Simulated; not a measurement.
Computed results, one entry a study.

```json
{"subject": "How Au(110) screens a field", "lattice_ang": [[4.08, 0.0, 0.0], [0.0, 2.885, 0.0], [0.0, 0.0, 26.655]], "atoms": [["Au", 0.0, 0.0, 0.3376], ["Au", 0.5, 0.5, 0.3918], ["Au", 0.0, 0.0, 0.4459], ["Au", 0.5, 0.5, 0.5], ["Au", 0.0, 0.0, 0.5541], ["Au", 0.5, 0.5, 0.6082], ["Au", 0.0, 0.0, 0.6624]], "method": "plane-wave DFT, r2SCAN, built-in PAW (and 2 further levels or steps)", "program": "unnamed code", "settings_of_one_run": "cutoff 500 eV, 12×18×1 k-mesh, Fermi-Dirac occupations, smearing width 0.1 eV, metal Au, face 110, 7 layers", "cost": "10 runs, 31 min in all on 4 threads of Arm Neoverse V1, shared host (the runs of this entry)", "notes": "The program’s warnings: xc potential rough in thin density. The atoms are held at bulk positions with the tabulated experimental lattice constant.", "results": {"work_function": "4.96 eV", "image_plane_upper_face": "1.43 Å", "induced_electrons_on_the_upper_face_over_eps_0e": "-0.983", "equivalent_conductor_thickness_p_eps_0ae": "11.3 Å", "inner_field_over_outer_field": "0.00709"}}
```

[Logs are printed without paths, hosts, clocks, repeated set-up lines and the standing remarks that a program may print on its own settings, such as how far it seeks lower states.]

[Hosts, paths, dates, database ids (printed as entryN), source tags and the programs' standing remarks are cut or masked in the printed files.]

[Maps of the electrostatic potential energy from the program leave out the sawtooth potential of an applied field or a dipole correction, so their vacuum need not be flat; planar profiles and work functions include it.]
